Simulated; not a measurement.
Computed results, one entry a study.

### Random alloy of the zinc-blende GaP-GaAs line, x = 0.75 (64 atoms): from LDA to hybrid functionals

The cell holds 64 atoms: 32 Ga, 8 P and 24 As. Its edges and angles: a = 11.380 Å, b = 11.380 Å, c = 11.380 Å, α = 90.0°, β = 90.0°, γ = 90.0°. It derives from GaP (zinc-blende GaP-GaAs) and GaAs, repeated 2×2×2. zinc-blende GaP-GaAs: 64 atoms, 24 of 32 P sites given to As at random, cell and internal coordinates interpolated linearly between the end members (Vegard's rule); not relaxed, displaced by a Gaussian of 0.02 A. Lattice constants are starting values near those of PBE.

```
method                                           : Kohn-Sham DFT, PBE, PAW (set soft_2), plane waves (and 4 further levels or steps)
program                                          : unnamed code
settings of one run                              : cutoff 420 eV, 1×1×1 k-mesh, fixed occupations, threads 4, repeats 1×1×1, PAW set soft 2
cost                                             : 5 runs, 7.8 min in all on 4 threads of Intel Xeon Platinum 8375C at 2.90GHz (Ice Lake), shared host (the runs of this entry)
notes                                            : One k-point samples the zone, so gaps and level spacings can miss the band edges. The geometry was built by rule, was displaced at random and isn’t relaxed at this level: its force components are 0.31 eV/Å r.m.s. The host structure and its lattice constant were typed by rule, without a check against the phase diagram. Only the Γ point is sampled, in a cell whose shortest periodic width is 11 Å.
free energy per atom                             : -3807.2823 eV/atom
density                                          : 4.819 g/cm³
pressure                                         : 0.09462 GPa
r.m.s. force component                           : 0.3119 eV/Å
spacing of highest filled and lowest empty level : 0.436 eV
wall time of the 5 DFT runs                      : 7.8 min
```

In order of size, the gap is 0.201 eV (LDA), 0.360 eV (PBEsol), 0.436 eV (PBE), 0.923 eV (r2SCAN) and 1.38 eV (HSE06). Among the changes of functional, dispersion, potentials or spin set against this reference, functional LDA moves the forces most, by 29 meV/Å r.m.s. (9.4 %).

[Logs are printed without paths, hosts, clocks, repeated set-up lines and the standing remarks that a program may print on its own settings, such as how far it seeks lower states.]

[Hosts, paths, dates, database ids (printed as entryN), source tags and the programs' standing remarks are cut or masked in the printed files.]
